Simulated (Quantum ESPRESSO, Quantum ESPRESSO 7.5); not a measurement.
# 1T-PtTe2, 1 layer: a series in biaxial strain

Aim: how the results for 1T-PtTe2, 1 layer change with biaxial strain.

Program: Quantum ESPRESSO 7.5. Level of theory: plane-wave DFT, PBE, GBRV ultrasoft pseudopotentials. Results are calculated unless marked as measured.

### Step 1. Set-up

The cell holds 3 atoms: 2 Te and 1 Pt. Its edges and angles: a = 4.020 Å, b = 4.020 Å, c = 17.448 Å, α = 90.0°, β = 90.0°, γ = 120.0°. It derives from PtTe2. Vacuum lies along c.

Structure file:

```cif
data_structure
_symmetry_space_group_name_H-M 'P 1'
_symmetry_Int_Tables_number 1
_cell_length_a 4.0200
_cell_length_b 4.0200
_cell_length_c 17.4483
_cell_angle_alpha 90.000
_cell_angle_beta 90.000
_cell_angle_gamma 120.000
_cell_volume 244.19
loop_
_atom_site_label
_atom_site_type_symbol
_atom_site_fract_x
_atom_site_fract_y
_atom_site_fract_z
_atom_site_occupancy
Te1 Te 0.66667 0.33333 0.42984 1
Pt2 Pt 0.00000 0.00000 0.50000 1
Te3 Te 0.33333 0.66667 0.57016 1
```

Set-up: Cell and atoms are first relaxed; each strained cell is then held and the atoms relax in it. A periodic run with 15 Å of vacuum in the starting cell gives the vacuum levels, and bands follow along a path. The bands are repeated with spin-orbit coupling and fully relativistic files.

Members -2, -1, 0, 1 and 2 took the same steps and show in the table alone.

### Step 2. Relaxing cell and ions of the reference

What the set-up leaves free in this member is relaxed.

Input file ref.relax.in:

```
&control
  prefix = 'ref.relax'
  outdir = './out'
  pseudo_dir = './pseudo'
  nstep = 80
  forc_conv_thr = 0.0004
  calculation = 'vc-relax'
  etot_conv_thr = 1e-06
/
&system
  ibrav = 0
  nat = 3
  ntyp = 2
  ecutwfc = 50
  ecutrho = 250
  occupations = 'smearing'
  smearing = 'fd'
  degauss = 0.004
/
&electrons
  conv_thr = 1e-09
  mixing_beta = 0.4
  electron_maxstep = 120
  mixing_mode = 'plain'
/
&ions
/
&cell
  cell_dofree = '2Dxy'
  press_conv_thr = 0.3
/
ATOMIC_SPECIES
  Te  127.6000  te_pbe_v1.uspp.F.UPF
  Pt  195.0840  pt_pbe_v1.4.uspp.F.UPF
CELL_PARAMETERS angstrom
  4.02000000000000 0.00000000000000 0.00000000000000
  -2.01000000000000 3.48142212321344 0.00000000000000
  0.00000000000000 0.00000000000000 17.44832677557552
ATOMIC_POSITIONS crystal
  Te  0.666666666700 0.333333333300 0.429840642972
  Pt  0.000000000000 0.000000000000 0.500000000000
  Te  0.333333333300 0.666666666700 0.570159357028
K_POINTS automatic
  12 12 1 0 0 0
```

Run with:

```console
$ OMP_NUM_THREADS=1 mpirun -n 4 pw.x -nk 4 -in ref.relax.in > ref.relax.out
```

The program printed:

```text
Program PWSCF v.7.5 starts
[citation notice left out]

     Parallel version (MPI & OpenMP), running on       4 processor cores
     Number of MPI processes:                 4
     Threads/MPI process:                     1

     MPI processes distributed on     1 nodes
[...]
Current dimensions of program PWSCF are:
     Max number of different atomic species (ntypx) = 10
     Max number of k-points (npk) =  40000
     Max angular momentum in pseudopotentials (lmaxx) =  4
     Message from routine setup:
     using ibrav=0 with symmetry is DISCOURAGED, use correct ibrav instead

     K-points division:     npool     =       4
     Subspace diagonalization in iterative solution of the eigenvalue problem:
     a serial algorithm will be used

     G-vector sticks info
     --------------------
     sticks:   dense  smooth     PW     G-vecs:    dense   smooth      PW
     Sum        1003     805    235               109971    78605   12291

     Using Slab Decomposition

     bravais-lattice index     =            0
     lattice parameter (alat)  =       7.5967  a.u.
     unit-cell volume          =    1647.9086 (a.u.)^3
     number of atoms/cell      =            3
     number of atomic types    =            2
     number of electrons       =        28.00
     number of Kohn-Sham states=           18
     kinetic-energy cutoff     =      50.0000  Ry
     charge density cutoff     =     250.0000  Ry
     scf convergence threshold =      1.0E-09
     mixing beta               =       0.4000
     number of iterations used =            8  plain     mixing
     energy convergence thresh.=      1.0E-06
     force convergence thresh. =      4.0E-04
     press convergence thresh. =      3.0E-01
     Exchange-correlation=  SLA  PW   PBX  PBC
                           (   1   4   3   4   0   0   0)
     nstep                     =           80

     celldm(1)=   7.596699  celldm(2)=   0.000000  celldm(3)=   0.000000
     celldm(4)=   0.000000  celldm(5)=   0.000000  celldm(6)=   0.000000

     crystal axes: (cart. coord. in units of alat)
               a(1) = (   1.000000   0.000000   0.000000 )
               a(2) = (  -0.500000   0.866025   0.000000 )
               a(3) = (   0.000000   0.000000   4.340380 )

     reciprocal axes: (cart. coord. in units 2 pi/alat)
               b(1) = (  1.000000  0.577350 -0.000000 )
               b(2) = (  0.000000  1.154701  0.000000 )
               b(3) = (  0.000000 -0.000000  0.230395 )

     PseudoPot. # 1 for Te read from file:
     ./pseudo/te_pbe_v1.uspp.F.UPF
     Pseudo is Ultrasoft + core correction, Zval =  6.0
     Generated by new atomic code, or converted to UPF format
     Using radial grid of  891 points,  5 beta functions with:
                l(1) =   0
                l(2) =   0
                l(3) =   1
                l(4) =   1
                l(5) =   2
     Q(r) pseudized with  6 coefficients,  rinner =    1.800   1.800   1.800
                                                       1.800   1.800

     PseudoPot. # 2 for Pt read from file:
     ./pseudo/pt_pbe_v1.4.uspp.F.UPF
     Pseudo is Ultrasoft + core correction, Zval = 16.0
     Generated by new atomic code, or converted to UPF format
     Using radial grid of  985 points,  6 beta functions with:
                l(1) =   0
                l(2) =   0
                l(3) =   1
                l(4) =   1
                l(5) =   2
                l(6) =   2
     Q(r) pseudized with  8 coefficients,  rinner =    1.300   1.300   1.300
                                                       1.300   1.300

     atomic species   valence    mass     pseudopotential
     Te                6.00   127.60000     Te( 1.00)
     Pt               16.00   195.08400     Pt( 1.00)

     12 Sym. Ops., with inversion, found

   Cartesian axes

     site n.     atom                  positions (alat units)
         1        Te     tau(   1) = (   0.5000000   0.2886751   1.8656716  )
         2        Pt     tau(   2) = (   0.0000000   0.0000000   2.1701899  )
         3        Te     tau(   3) = (  -0.0000000   0.5773503   2.4747082  )

     number of k points=    19  Fermi-Dirac smearing, width (Ry)=  0.0040
                       cart. coord. in units 2pi/alat
        k(    1) = (   0.0000000   0.0000000   0.0000000), wk =   0.0138889
        k(    2) = (   0.0000000   0.0962250   0.0000000), wk =   0.0833333
        k(    3) = (   0.0000000   0.1924501   0.0000000), wk =   0.0833333
        k(    4) = (   0.0000000   0.2886751   0.0000000), wk =   0.0833333
        k(    5) = (   0.0000000   0.3849002   0.0000000), wk =   0.0833333
        k(    6) = (   0.0000000   0.4811252   0.0000000), wk =   0.0833333
        k(    7) = (   0.0000000  -0.5773503   0.0000000), wk =   0.0416667
        k(    8) = (   0.0833333   0.1443376   0.0000000), wk =   0.0833333
        k(    9) = (   0.0833333   0.2405626   0.0000000), wk =   0.1666667
        k(   10) = (   0.0833333   0.3367877   0.0000000), wk =   0.1666667
[...]
k(   19) = (   0.3333333   0.5773503   0.0000000), wk =   0.0277778

     Dense  grid:   109971 G-vectors     FFT dimensions: (  40,  40, 180)

     Smooth grid:    78605 G-vectors     FFT dimensions: (  36,  36, 150)

     Estimated max dynamical RAM per process >     181.46 MB

     Estimated total dynamical RAM >     645.31 MB

     Initial potential from superposition of free atoms

     starting charge      27.4996, renormalised to      28.0000

     negative rho (up, down):  1.845E-01 0.000E+00
     Starting wfcs are   20 randomized atomic wfcs

     total cpu time spent up to now is        1.4 secs

     per-process dynamical memory:    86.0 Mb

     Self-consistent Calculation

     iteration #  1     ecut=    50.00 Ry     beta= 0.40
     Davidson diagonalization with overlap
     ethr =  1.00E-02,  avg # of iterations =  5.5

     negative rho (up, down):  1.732E-01 0.000E+00

     total cpu time spent up to now is        3.1 secs

     total energy              =    -263.06774031 Ry
     estimated scf accuracy    <       1.75948662 Ry

     iteration #  2     ecut=    50.00 Ry     beta= 0.40
[...]
negative rho (up, down):  1.754E-01 0.000E+00

[...]
total energy              =    -263.58407340 Ry
     estimated scf accuracy    <       1.19501087 Ry

     iteration #  3     ecut=    50.00 Ry     beta= 0.40
[...]
negative rho (up, down):  1.734E-01 0.000E+00

[...]
total energy              =    -263.72614937 Ry
[...]
enthalpy           old  =    -263.7517173129 Ry
     enthalpy           new  =    -263.7609089908 Ry

     CASE: enthalpy          _new < enthalpy          _old

     new trust radius        =       0.0727163928 bohr
     new conv_thr            =       0.0000000006 Ry

     new unit-cell volume =   1698.86791 a.u.^3 (   251.74625 Ang^3 )
     density =      2.97011 g/cm^3

CELL_PARAMETERS (angstrom)
   4.081683226  -0.000000000   0.000000000
  -2.040841613   3.534841364   0.000000000
   0.000000000   0.000000000  17.448326776

ATOMIC_POSITIONS (crystal)
Te               0.6666666667        0.3333333333        0.4220997404
Pt               0.0000000000        0.0000000000        0.5000000000
Te               0.3333333333        0.6666666667        0.5779002596

[...]
NEW-OLD atomic charge density approx. for the potential
     New effective cutoffs (rho, wfc):  249.21   49.98

     negative rho (up, down):  1.722E-01 0.000E+00

     total cpu time spent up to now is       53.6 secs

     per-process dynamical memory:    93.3 Mb

[...]
!    total energy              =    -263.76317071 Ry
[...]
Total force =     0.007893     Total SCF correction =     0.000013
[...]
number of bfgs steps    =   3
[...]
new trust radius        =       0.0153693305 bohr
[...]
!    total energy              =    -263.76331268 Ry
[...]
Total force =     0.003498     Total SCF correction =     0.000018
[...]
number of bfgs steps    =   4
[...]
new trust radius        =       0.0169062635 bohr
[...]
!    total energy              =    -263.76348051 Ry
[...]
Total force =     0.000094     Total SCF correction =     0.000010
[...]
number of bfgs steps    =   5
[...]
new trust radius        =       0.0253593953 bohr
[...]
!    total energy              =    -263.76373181 Ry
[...]
Total force =     0.003493     Total SCF correction =     0.000003
[...]
number of bfgs steps    =   6
[...]
new trust radius        =       0.0380390930 bohr
[...]
!    total energy              =    -263.76394953 Ry
[...]
Total force =     0.004367     Total SCF correction =     0.000005
[...]
number of bfgs steps    =   7
[...]
new trust radius        =       0.0189986335 bohr
[...]
!    total energy              =    -263.76401550 Ry
[...]
Total force =     0.002149     Total SCF correction =     0.000014
[...]
number of bfgs steps    =   8
[...]
new trust radius        =       0.0046538812 bohr
[...]
!    total energy              =    -263.76402591 Ry
[...]
Total force =     0.000371     Total SCF correction =     0.000003
[...]
number of bfgs steps    =   9
[...]
new trust radius        =       0.0017803328 bohr
[...]
Self-consistent Calculation

     iteration #  1     ecut=    50.00 Ry     beta= 0.40
     Davidson diagonalization with overlap
     ethr =  1.00E-06,  avg # of iterations =  2.0

     Threshold (ethr) on eigenvalues was too large:
     Diagonalizing with lowered threshold

     Davidson diagonalization with overlap
     ethr =  1.50E-09,  avg # of iterations =  4.1

     negative rho (up, down):  1.725E-01 0.000E+00

     total cpu time spent up to now is      166.1 secs

     total energy              =    -263.76402638 Ry
     estimated scf accuracy    <       0.00000010 Ry

[...]
iteration #  7     ecut=    50.00 Ry     beta= 0.40
[...]
negative rho (up, down):  1.725E-01 0.000E+00

[...]
End of self-consistent calculation

          k = 0.0000 0.0000 0.0000 (  9897 PWs)   bands (ev):

   -53.1984 -53.1984 -53.1402 -12.9208 -11.0181  -5.1605  -5.1530  -5.1530
    -3.4132  -3.4132  -2.0552  -0.8480  -0.2217  -0.2217   2.0785   2.0785
     3.5096   3.8652

          k = 0.0000 0.0959 0.0000 (  9879 PWs)   bands (ev):

   -53.1987 -53.1985 -53.1402 -12.8485 -11.0153  -5.1711  -5.1165  -5.0975
    -3.4775  -3.4463  -2.1976  -0.7362  -0.4613  -0.2821   1.5690   1.9717
     3.7022   4.1240

          k = 0.0000 0.1918 0.0000 (  9873 PWs)   bands (ev):

   -53.1994 -53.1986 -53.1400 -12.6384 -11.0103  -5.2007  -5.0183  -4.9228
    -3.7224  -3.5161  -2.5616  -0.9236  -0.5059  -0.4803   0.7622   1.8012
     4.0802   4.3824

          k = 0.0000 0.2876 0.0000 (  9845 PWs)   bands (ev):

   -53.2004 -53.1989 -53.1399 -12.3138 -11.0116  -5.2237  -4.8956  -4.7373
    -4.1497  -3.5467  -2.8534  -1.4170  -0.9194  -0.6456   0.5766   1.7354
     3.7012   4.5377

          k = 0.0000 0.3835 0.0000 (  9861 PWs)   bands (ev):

   -53.2014 -53.1991 -53.1397 -11.9212 -11.0325  -5.5024  -4.8037  -4.7548
    -4.1190  -3.4533  -2.9463  -2.0775  -1.4419  -1.1185   0.9694   1.7584
     3.1803   4.9636

          k = 0.0000 0.4794 0.0000 (  9826 PWs)   bands (ev):

   -53.2021 -53.1993 -53.1396 -11.5393 -11.0957  -6.0175  -4.7676  -4.5165
    -3.9567  -3.2217  -2.9021  -2.6601  -1.9516  -1.5529   1.3191   1.7995
     2.9393   4.8904

[...]
the Fermi energy is     0.1376 ev

!    total energy              =    -263.76402639 Ry
     estimated scf accuracy    <          3.8E-13 Ry
     smearing contrib. (-TS)   =      -0.00000613 Ry
     internal energy E=F+TS    =    -263.76402026 Ry

     The total energy is F=E-TS. E is the sum of the following terms:
     one-electron contribution =    -742.84690772 Ry
     hartree contribution      =     375.39939124 Ry
     xc contribution           =     -85.73480091 Ry
     ewald contribution        =     189.41829714 Ry

     convergence has been achieved in   7 iterations

     negative rho (up, down):  1.725E-01 0.000E+00

     Forces acting on atoms (cartesian axes, Ry/au):

     atom    1 type  1   force =    -0.00000000    0.00000000    0.00000723
     atom    2 type  2   force =     0.00000000    0.00000000    0.00000000
     atom    3 type  1   force =     0.00000000   -0.00000000   -0.00000723

     Total force =     0.000010     Total SCF correction =     0.000000

     Computing stress (Cartesian axis) and pressure

     negative rho (up, down):  1.725E-01 0.000E+00
          total   stress  (Ry/bohr**3)                   (kbar)     P=       -0.03
   0.00000008   0.00000000  -0.00000000            0.01        0.00       -0.00
   0.00000000   0.00000008  -0.00000000            0.00        0.01       -0.00
   0.00000000   0.00000000  -0.00000085            0.00        0.00       -0.13

     Energy error            =      4.8E-07 Ry
     Gradient error          =      7.2E-06 Ry/Bohr
     Cell gradient error     =      1.2E-02 kbar

     bfgs converged in  11 scf cycles and  10 bfgs steps
     (criteria: energy <  1.0E-06 Ry, force <  4.0E-04 Ry/Bohr, cell <  3.0E-01 kbar)

     End of BFGS Geometry Optimization

     Final enthalpy           =    -263.7640263859 Ry

     File ./out/ref.relax.bfgs deleted, as requested
Begin final coordinates
     new unit-cell volume =   1659.74086 a.u.^3 (   245.94822 Ang^3 )
     density =      3.04013 g/cm^3

CELL_PARAMETERS (angstrom)
   4.034406295  -0.000000000   0.000000000
  -2.017203148   3.493898341   0.000000000
   0.000000000   0.000000000  17.448326776

ATOMIC_POSITIONS (crystal)
Te               0.6666666667        0.3333333333        0.4198899155
Pt               0.0000000000       -0.0000000000        0.5000000000
Te               0.3333333333        0.6666666667        0.5801100845
End final coordinates

     XML data f
```

The job ended after 3.4 min (4 MPI ranks of Arm Neoverse V2, shared host; peak memory 0.78 GiB; 14 min of CPU time).

Relaxation path:

```csv
step,energy less that of the first step (eV),largest force (eV/Å),volume (Å³)
1,0.0000,2.2347,244.19
2,-0.2194,1.4149,247.22
3,-0.3444,0.6426,250.09
4,-0.3752,0.1435,251.75
5,-0.3771,0.0636,251.64
6,-0.3794,0.0017,251.03
7,-0.3828,0.0635,249.48
8,-0.3858,0.0794,247.17
9,-0.3867,0.0391,246.03
10,-0.3868,0.0067,245.88
11,-0.3869,0.0002,245.95
12,-0.3870,0.0002,245.95
```

```
cell as run  before  after  change
      a (Å)   4.020  4.034  +0.4 %
      b (Å)   4.020  4.034  +0.4 %
```

The atoms that moved most (Å, along periodic axes as changes of fractional coordinates times the final cell, across vacuum about the mean position):

```
atom     dx     dy      dz  length
 Te1  0.000  0.000  -0.174   0.174
 Te3  0.000  0.000   0.174   0.174
```

The relaxed structure:

```xyz
3
Lattice="4.0344 0.0000 0.0000 -2.0172 3.4939 0.0000 0.0000 0.0000 17.4483" Properties=species:S:1:pos:R:3
Te    2.0172    1.1646    7.3264
Pt    0.0000    0.0000    8.7242
Te    0.0000    2.3293   10.1220
```

 The last row is no step: it is a fresh SCF in the final cell with a new plane-wave basis, -0 meV from the row before.

This step gave:

```
free energy  : -3588.6925 eV
Fermi energy : 0.1375 eV
```

(Continued in part 2 of 8.)

[Logs are printed without paths, hosts, clocks, repeated set-up lines and the standing remarks that a program may print on its own settings, such as how far it seeks lower states.]

[Hosts, paths, dates, database ids (printed as entryN), source tags and the programs' standing remarks are cut or masked in the printed files.]

[Maps of the electrostatic potential energy from the unnamed code leave out the sawtooth potential of an applied field or a dipole correction, so their vacuum need not be flat; planar profiles and work functions include it.]
